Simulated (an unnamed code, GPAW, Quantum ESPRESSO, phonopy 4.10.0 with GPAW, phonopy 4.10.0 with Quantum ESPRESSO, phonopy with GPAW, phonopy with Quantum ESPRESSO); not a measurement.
# BiBr3 (Pm-3m): what a setting does to phonons from forces

Aim: how the phonons of BiBr3 (Pm-3m) from displaced cells move with one setting.

Calculated with Quantum ESPRESSO 7.5; DFT LDA, scalar-relativistic, plane waves, JTH PAW pseudopotentials (first level).

This is a report of a sequence of runs, with most program output left out.

The structure was built from a prototype and need not be the compound's stable phase.

### 1. The structure

It takes space group Pm-3m (No. 221, cubic). Conventional cell: a = 5.801 Å, b = 5.801 Å, c = 5.801 Å, α = 90.00°, β = 90.00°, γ = 90.00°. Nearest to Bi lie 6 Br at 2.90 Å. Nearest to Br lie 2 Bi at 2.90 Å. Farther neighbours and most contacts between anions are not listed.

### 2. A probe with smearing

A cheap run with smearing and empty bands tells whether the crystal has a gap, which sets the smearing width and the k meshes later on.

This step: DFT LDA, scalar-relativistic, plane waves, PAW; PAW set soft_1 (unnamed code).

The input, input.yaml:

```yaml
crystal:
  lattice:
    - [5.8006, 0.0, 0.0]
    - [0.0, 5.8006, 0.0]
    - [0.0, 0.0, 5.8006]
  atoms:
    - { symbol: Bi, position: [0.0, 0.0, 0.0] }
    - { symbol: Br, position: [0.5, 0.0, 0.0] }
    - { symbol: Br, position: [0.0, 0.5, 0.0] }
    - { symbol: Br, position: [0.0, 0.0, 0.5] }
kpoints:
  mp_grid: { grid: [4, 4, 4] }
hamiltonian:
  xc: lda
  pseudopotentials: { kind: paw, paw: { folder: soft_1 }, xc_functional: pbe }
scf:
  occupations: { method: gaussian, width: 0.1 }
output:
  forces: true
  stress: true
  eigenvalues: true
```

Started as:

```
$ dft run input.yaml --threads 2 --pin off --max-ram 5120MiB --backend cpu --events-out ev --progress --plain --runs-dir out
```

Wall time 1.9 s (2 threads of Arm Neoverse V1, shared host); peak memory 0.37 GiB.

Worked out from the results:

* pressure: -2.545 GPa
* volume per atom: 48.79 Å³
* gap on the k-mesh: 0.7714 eV

A gap of 0.77 eV opens on this mesh, so the crystal is taken as an insulator; the start stands at -2.5 GPa.

### 3. Relaxing the cell, Quantum ESPRESSO LDA

A level has its own equilibrium cell, which is sought here; levels that aren't relaxed below take the first one's cell. Plane waves with JTH PAW potentials: the basis doesn't move with the atoms and converges with the cutoff.

This step: DFT LDA, scalar-relativistic, plane waves, JTH PAW pseudopotentials (Quantum ESPRESSO 7.5).

The input, relax.py:

```python
import os
import numpy as np
from ase.io import read, write
from ase.calculators.espresso import Espresso, EspressoProfile
from ase.constraints import FixSymmetry
from ase.optimize import BFGS
from ase.filters import FrechetCellFilter

def calculator(label):
    return Espresso(profile=EspressoProfile(command='mpirun -n 2 pw.x -nk 2', pseudo_dir=os.path.abspath('pseudo')), directory=label,
                    pseudopotentials={'Bi': 'Bi.upf', 'Br': 'Br.upf'}, kpts=(4, 4, 4),
                    input_data=dict(ecutwfc=54.0, ecutrho=270.0, occupations='smearing', smearing='gaussian', degauss=0.002, conv_thr=1e-10,
                                    mixing_beta=0.7, electron_maxstep=200, tprnfor=True, tstress=True))

atoms = read('POSCAR')
atoms.set_constraint(FixSymmetry(atoms, symprec=1e-3))
atoms.calc = calculator('relax')
opt = BFGS(FrechetCellFilter(atoms), trajectory='relax.traj')
if not opt.run(fmax=0.002, steps=80):
    raise RuntimeError('relaxation not converged')
print('cell', atoms.cell.cellpar().round(4), 'volume per atom', round(atoms.get_volume() / len(atoms), 4))
```

The input, POSCAR:

```
Bi Br
 1.0000000000000000
     5.8006000000000002    0.0000000000000000    0.0000000000000000
     0.0000000000000000    5.8006000000000002    0.0000000000000000
     0.0000000000000000    0.0000000000000000    5.8006000000000002
 Bi  Br 
   1   3
Direct
  0.0000000000000000  0.0000000000000000  0.0000000000000000
  0.5000000000000000  0.0000000000000000  0.0000000000000000
  0.0000000000000000  0.5000000000000000  0.0000000000000000
  0.0000000000000000  0.0000000000000000  0.5000000000000000
```

Started as:

```
$ python relax.py
```

Step by step:

| step | energy less that of the first step (eV) | volume (Å³) |
| --- | --- | --- |
| 1 | 0.0000 | 195.17 |
| 2 | -0.0260 | 193.50 |
| 3 | -0.1627 | 172.56 |
| 4 | -0.1694 | 175.87 |
| 5 | -0.1692 | 175.47 |

| conventional cell, symmetrised | before | after | change |
| --- | --- | --- | --- |
| a (Å) | 5.801 | 5.598 | -3.5 % |
| b (Å) | 5.801 | 5.598 | -3.5 % |
| c (Å) | 5.801 | 5.598 | -3.5 % |
| volume (Å³/atom) | 48.79 | 43.87 | -10.1 % |

The relaxed structure:

```cif
data_structure
_symmetry_space_group_name_H-M 'P 1'
_symmetry_Int_Tables_number 1
_cell_length_a 5.5984
_cell_length_b 5.5984
_cell_length_c 5.5984
_cell_angle_alpha 90.000
_cell_angle_beta 90.000
_cell_angle_gamma 90.000
_cell_volume 175.47
loop_
_atom_site_label
_atom_site_type_symbol
_atom_site_fract_x
_atom_site_fract_y
_atom_site_fract_z
_atom_site_occupancy
Bi1 Bi 0.00000 0.00000 0.00000 1
Br2 Br 0.50000 0.00000 0.00000 1
Br3 Br 0.00000 0.50000 0.00000 1
Br4 Br 0.00000 0.00000 0.50000 1
```

Numbers from this step:

```
volume per atom : 43.87 Å³
```

The cutoff is raised for this step, since the stress converges more slowly than the forces and a low one would shrink the cell.

### 4. Displaced cells, Quantum ESPRESSO LDA (own cell)

At the zone centre all cells move alike, so single atoms of the unit cell are moved, by 0.02 Å along the few directions that symmetry leaves unlike. A plane-wave run of another program serves as the yardstick of the series.

The input, forces.py:

```python
import os
import numpy as np
from ase.io import read, write
from ase.calculators.espresso import Espresso, EspressoProfile
from glob import glob

def calculator(label):
    return Espresso(profile=EspressoProfile(command='mpirun -n 2 pw.x -nk 2', pseudo_dir=os.path.abspath('pseudo')), directory=label,
                    pseudopotentials={'Bi': 'Bi.upf', 'Br': 'Br.upf'}, kpts=(4, 4, 4),
                    input_data=dict(ecutwfc=40.0, ecutrho=200.0, occupations='smearing', smearing='gaussian', degauss=0.002, conv_thr=1e-10,
                                    mixing_beta=0.7, electron_maxstep=200, tprnfor=True, tstress=False))

forces = []
for name in sorted(glob('POSCAR-*')):
    atoms = read(name, format='vasp')
    atoms.calc = calculator(name.replace('POSCAR', 'disp'))
    forces.append(atoms.get_forces())
    print(name, 'energy', round(atoms.get_potential_energy(), 6), 'eV  largest force', round(float(abs(forces[-1]).max()), 5), 'eV/A', flush=True)
np.save('forces.npy', np.array(forces))
```

The input, POSCAR:

```
Bi Br
 1.0000000000000000
     5.5984077999999995    0.0000000000000000    0.0000000000000000
     0.0000000000000000    5.5984077999999995    0.0000000000000000
     0.0000000000000000    0.0000000000000000    5.5984077999999995
 Bi  Br 
   1   3
Direct
  0.0000000000000000  0.0000000000000000  0.0000000000000000
  0.5000000000000000  0.0000000000000000  0.0000000000000000
  0.0000000000000000  0.5000000000000000  0.0000000000000000
  0.0000000000000000  0.0000000000000000  0.5000000000000000
```

The input, displace.py:

```python
import phonopy
from phonopy.interface.calculator import read_crystal_structure, write_supercells_with_displacements

cell, info = read_crystal_structure('POSCAR', interface_mode='vasp')
ph = phonopy.Phonopy(cell, supercell_matrix=[1, 1, 1], primitive_matrix='P')
ph.generate_displacements(distance=0.02)
write_supercells_with_displacements('vasp', ph.supercell, ph.supercells_with_displacements)
ph.save('phonopy_disp.yaml')
print(len(ph.supercells_with_displacements), 'displaced supercells of', len(ph.supercell), 'atoms')
```

Started as:

```
$ python displace.py
$ python forces.py
```

The largest force components lie between 0.0083 and 0.030 eV/Å. The forces are taken at 40 Ry, well under the cutoff of the relaxation, so they carry a larger basis error.

### 5. From forces to phonons, Quantum ESPRESSO LDA (own cell)

Forces over shifts give the constants, symmetry fills in the rest, and the drift of the forces is removed so that the acoustic modes vanish at Γ.

The input, phonons.py:

```python
import numpy as np
import phonopy

ph = phonopy.load('phonopy_disp.yaml', produce_fc=False, is_nac=False)
f = np.load('forces.npy')
ph.forces = f - f.mean(axis=1, keepdims=True)
ph.produce_force_constants()
ph.symmetrize_force_constants()
ph.run_qpoints([[0, 0, 0]])
print('THz', np.round(ph.qpoints.frequencies[0], 3))
ph.set_irreps([0, 0, 0], degeneracy_tolerance=0.05)
ph.show_irreps()
```

Started as:

```
$ python phonons.py
```

Numbers from this step:

```
highest optical zone-centre mode (no LO-TO term) : -25.41 cm⁻¹
lowest optical zone-centre mode                  : -61.57 cm⁻¹
```

No LO-TO term; unit eigenvectors of the mass-weighted matrix. Modes at Γ, with each element's share of the kinetic energy (negative means imaginary):

| mode | frequency (cm⁻¹) | symmetry | Bi % | Br % |
| --- | --- | --- | --- | --- |
| 1 | -61.6 | T1u | 51 | 49 |
| 2 | -61.6 | T1u | 51 | 49 |
| 3 | -61.6 | T1u | 51 | 49 |
| 4 | -35.7 | T2u | 0 | 100 |
| 5 | -35.7 | T2u | 0 | 100 |
| 6 | -35.7 | T2u | 0 | 100 |
| 7 | -25.4 | T1u | 2 | 98 |
| 8 | -25.4 | T1u | 2 | 98 |
| 9 | -25.4 | T1u | 2 | 98 |
| 10 | 0.0 | T1u | 47 | 53 |
| 11 | 0.0 | T1u | 47 | 53 |
| 12 | 0.0 | T1u | 47 | 53 |

Displacements in mode 1 (-61.6 cm⁻¹), the largest set to 1:
```
Bi1  0.00 -0.01  0.94
Br2  0.00  0.01 -1.00
Br3  0.00  0.00 -1.00
Br4  0.00  0.01 -0.47
```

Displacements in mode 7 (-25.4 cm⁻¹), the largest set to 1:
```
Bi1  0.00  0.02 -0.10
Br2  0.00  0.08 -0.36
Br3  0.00 -0.23 -0.36
Br4  0.00  0.08  1.00
```

The lowest optical mode at Γ is imaginary, 62i cm⁻¹.

### 6. Forces on displaced atoms, shift 0.02 Å

A small shift can drown in the noise of the forces and a large one picks up anharmonic terms, so the shift is scanned. Atomic orbitals (szp(dzp)) on a grid make a smaller and less complete basis than plane waves.

This step: DFT LDA, scalar-relativistic, numerical atomic orbitals (szp(dzp)), GPAW PAW setups (GPAW 26.7.0).

The input, forces.py:

```python
import os
import numpy as np
from ase.io import read, write
from gpaw import GPAW, FermiDirac
from glob import glob
from ase.parallel import parprint, world

def calculator(label):
    return GPAW(mode='lcao', basis='szp(dzp)', h=0.14, xc='LDA', kpts={'size': (4, 4, 4), 'gamma': True},
                occupations=FermiDirac(0.01), convergence={'density': 1e-7}, maxiter=200, txt=label + '.txt')

forces = []
for name in sorted(glob('POSCAR-*')):
    atoms = read(name, format='vasp')
    atoms.calc = calculator(name.replace('POSCAR', 'disp'))
    forces.append(atoms.get_forces())
    parprint(name, 'energy', round(atoms.get_potential_energy(), 6), 'eV  largest force', round(float(abs(forces[-1]).max()), 5), 'eV/A', flush=True)
if world.rank == 0:
    np.save('forces.npy', np.array(forces))
```

POSCAR is that of step 4.

displace.py is that of step 4.

Started as:

```
$ python displace.py
$ mpirun -n 2 gpaw python forces.py
```

The largest force components lie between 0.031 and 0.044 eV/Å.

### 7. Force constants by phonopy, shift 0.02 Å

phonons.py is that of step 5.

Started as:

```
$ python phonons.py
```

The highest optical mode goes from 25i cm⁻¹ in the first run to 96 cm⁻¹ in the same cell.

### 8. The two compared: Quantum ESPRESSO LDA JTH PAW 40 (own cell) and GPAW LDA szp(dzp), shift 0.02 A

Both runs label their modes, so like is set beside like.

Worked out from the results:

| Property | Result |
| --- | --- |
| root-mean-square difference | 70.44 cm⁻¹ |
| largest difference | 121.1 cm⁻¹ |

Optical modes, paired by symmetry label. Frequencies side by side, by row:

| q (reciprocal lattice) | mode | Quantum ESPRESSO LDA JTH PAW 40 (own cell) (cm⁻¹) | GPAW LDA szp(dzp), shift 0.02 A (cm⁻¹) |
| --- | --- | --- | --- |
| 0 0 0 | 1 | -61.57 | -75.67 |
| 0 0 0 | 2 | -61.57 | -75.67 |
| 0 0 0 | 3 | -61.57 | -75.67 |
| 0 0 0 | 4 | -35.67 | -40.36 |
| 0 0 0 | 5 | -35.67 | -40.36 |
| 0 0 0 | 6 | -35.67 | -40.36 |
| 0 0 0 | 7 | -25.41 | 95.69 |
| 0 0 0 | 8 | -25.41 | 95.69 |
| 0 0 0 | 9 | -25.41 | 95.69 |

The largest difference on the solved modes is 121.1 cm⁻¹, 197 % of the first level's largest frequency in size, on a mode that goes from 25i to 96 cm⁻¹.

### 9. Forces on displaced atoms, shift 0.001 Å

forces.py is that of step 6.

POSCAR is that of step 6.

Edit displace.py of step 6 so:

```diff
@@ -5,3 +5,3 @@
 ph = phonopy.Phonopy(cell, supercell_matrix=[1, 1, 1], primitive_matrix='P')
-ph.generate_displacements(distance=0.02)
+ph.generate_displacements(distance=0.001)
 write_supercells_with_displacements('vasp', ph.supercell, ph.supercells_with_displacements)
```

Started as:

```
$ python displace.py
$ mpirun -n 2 gpaw python forces.py
```

The largest force components lie between 0.0015 and 0.0022 eV/Å; forces this small want a tight SCF. The forces don't sum to zero: up to 3.4e-4 eV/Å is left over, a ripple of the grid that the frequencies inherit.

### 10. From forces to phonons, shift 0.001 Å

phonons.py is that of step 7.

Started as:

```
$ python phonons.py
```

The highest optical mode goes from 25i cm⁻¹ in the first run to 98 cm⁻¹ in the same cell.

### 11. Side by side: Quantum ESPRESSO LDA JTH PAW 40 (own cell) and GPAW LDA szp(dzp), shift 0.001 A

Numbers from this step:

```
root-mean-square difference : 71.39 cm⁻¹
largest difference          : 123 cm⁻¹
```

Optical modes, paired by symmetry label. Frequencies side by side, by row:

| q (reciprocal lattice) | mode | Quantum ESPRESSO LDA JTH PAW 40 (own cell) (cm⁻¹) | GPAW LDA szp(dzp), shift 0.001 A (cm⁻¹) |
| --- | --- | --- | --- |
| 0 0 0 | 1 | -61.57 | -73.14 |
| 0 0 0 | 2 | -61.57 | -73.14 |
| 0 0 0 | 3 | -61.57 | -73.14 |
| 0 0 0 | 4 | -35.67 | -30.3 |
| 0 0 0 | 5 | -35.67 | -30.3 |
| 0 0 0 | 6 | -35.67 | -30.3 |
| 0 0 0 | 7 | -25.41 | 97.59 |
| 0 0 0 | 8 | -25.41 | 97.59 |
| 0 0 0 | 9 | -25.41 | 97.59 |

The largest difference on the solved modes is 123.0 cm⁻¹, 200 % of the first level's largest frequency in size, on a mode that goes from 25i to 98 cm⁻¹.

### 12. Displaced cells, shift 0.005 Å

forces.py is that of step 9.

POSCAR is that of step 9.

Edit displace.py of step 9 so:

```diff
@@ -5,3 +5,3 @@
 ph = phonopy.Phonopy(cell, supercell_matrix=[1, 1, 1], primitive_matrix='P')
-ph.generate_displacements(distance=0.001)
+ph.generate_displacements(distance=0.005)
 write_supercells_with_displacements('vasp', ph.supercell, ph.supercells_with_displacements)
```

Started as:

```
$ python displace.py
$ mpirun -n 2 gpaw python forces.py
```

The largest force components lie between 0.0077 and 0.011 eV/Å. The forces don't sum to zero: up to 0.0016 eV/Å is left over, a ripple of the grid that the frequencies inherit.

### 13. From forces to phonons, shift 0.005 Å

phonons.py is that of step 10.

Started as:

```
$ python phonons.py
```

The highest optical mode goes from 25i cm⁻¹ in the first run to 97 cm⁻¹ in the same cell.

### 14. The two compared: Quantum ESPRESSO LDA JTH PAW 40 (own cell) and GPAW LDA szp(dzp), shift 0.005 A

Numbers from this step:

- root-mean-square difference: 71.25 cm⁻¹
- largest difference: 122.8 cm⁻¹

Optical modes, paired by symmetry label. Frequencies side by side, by row:

| q (reciprocal lattice) | mode | Quantum ESPRESSO LDA JTH PAW 40 (own cell) (cm⁻¹) | GPAW LDA szp(dzp), shift 0.005 A (cm⁻¹) |
| --- | --- | --- | --- |
| 0 0 0 | 1 | -61.57 | -73.38 |
| 0 0 0 | 2 | -61.57 | -73.38 |
| 0 0 0 | 3 | -61.57 | -73.38 |
| 0 0 0 | 4 | -35.67 | -31.55 |
| 0 0 0 | 5 | -35.67 | -31.55 |
| 0 0 0 | 6 | -35.67 | -31.55 |
| 0 0 0 | 7 | -25.41 | 97.37 |
| 0 0 0 | 8 | -25.41 | 97.37 |
| 0 0 0 | 9 | -25.41 | 97.37 |

The largest difference on the solved modes is 122.8 cm⁻¹, 199 % of the first level's largest frequency in size, on a mode that goes from 25i to 97 cm⁻¹.

### 15. Displaced cells, shift 0.05 Å

forces.py is that of step 12.

POSCAR is that of step 12.

Edit displace.py of step 12 so:

```diff
@@ -5,3 +5,3 @@
 ph = phonopy.Phonopy(cell, supercell_matrix=[1, 1, 1], primitive_matrix='P')
-ph.generate_displacements(distance=0.005)
+ph.generate_displacements(distance=0.05)
 write_supercells_with_displacements('vasp', ph.supercell, ph.supercells_with_displacements)
```

Started as:

```
$ python displace.py
$ mpirun -n 2 gpaw python forces.py
```

The largest force components lie between 0.081 and 0.12 eV/Å.

### 16. From forces to phonons, shift 0.05 Å

phonons.py is that of step 13.

Started as:

```
$ python phonons.py
```

The highest optical mode goes from 25i cm⁻¹ in the first run to 99 cm⁻¹ in the same cell.

### 17. The two compared: Quantum ESPRESSO LDA JTH PAW 40 (own cell) and GPAW LDA szp(dzp), shift 0.05 A

Worked out from the results:

| Property | Result |
| --- | --- |
| root-mean-square difference | 72.59 cm⁻¹ |
| largest difference | 124.5 cm⁻¹ |

Optical modes, paired by symmetry label. Frequencies side by side, by row:

| q (reciprocal lattice) | mode | Quantum ESPRESSO LDA JTH PAW 40 (own cell) (cm⁻¹) | GPAW LDA szp(dzp), shift 0.05 A (cm⁻¹) |
| --- | --- | --- | --- |
| 0 0 0 | 1 | -61.57 | -74.25 |
| 0 0 0 | 2 | -61.57 | -74.25 |
| 0 0 0 | 3 | -61.57 | -74.25 |
| 0 0 0 | 4 | -35.67 | -48.14 |
| 0 0 0 | 5 | -35.67 | -48.14 |
| 0 0 0 | 6 | -35.67 | -48.14 |
| 0 0 0 | 7 | -25.41 | 99.05 |
| 0 0 0 | 8 | -25.41 | 99.05 |
| 0 0 0 | 9 | -25.41 | 99.05 |

The largest difference on the solved modes is 124.5 cm⁻¹, 202 % of the first level's largest frequency in size, on a mode that goes from 25i to 99 cm⁻¹.

### 18. Displaced cells, shift 0.1 Å

forces.py is that of step 15.

POSCAR is that of step 15.

Edit displace.py of step 15 so:

```diff
@@ -5,3 +5,3 @@
 ph = phonopy.Phonopy(cell, supercell_matrix=[1, 1, 1], primitive_matrix='P')
-ph.generate_displacements(distance=0.05)
+ph.generate_displacements(distance=0.1)
 write_supercells_with_displacements('vasp', ph.supercell, ph.supercells_with_displacements)
```

Started as:

```
$ python displace.py
$ mpirun -n 2 gpaw python forces.py
```

The largest force components lie between 0.19 and 0.28 eV/Å.

### 19. From forces to phonons, shift 0.1 Å

phonons.py is that of step 16.

Started as:

```
$ python phonons.py
```

The highest optical mode goes from 25i cm⁻¹ in the first run to 112 cm⁻¹ in the same cell.

### 20. Side by side: Quantum ESPRESSO LDA JTH PAW 40 (own cell) and GPAW LDA szp(dzp), shift 0.1 A

Worked out from the results:

* root-mean-square difference: 79.56 cm⁻¹
* largest difference: 137.3 cm⁻¹

(Continued in part 2 of 2.)

[Host names and launcher messages were left out of these logs when they were recorded.]

[Logs are printed without paths, hosts, clocks, repeated set-up lines and the standing remarks that a program may print on its own settings, such as how far it seeks lower states.]

[Hosts, paths, dates, database ids (printed as entryN), source tags and the programs' standing remarks are cut or masked in the printed files.]
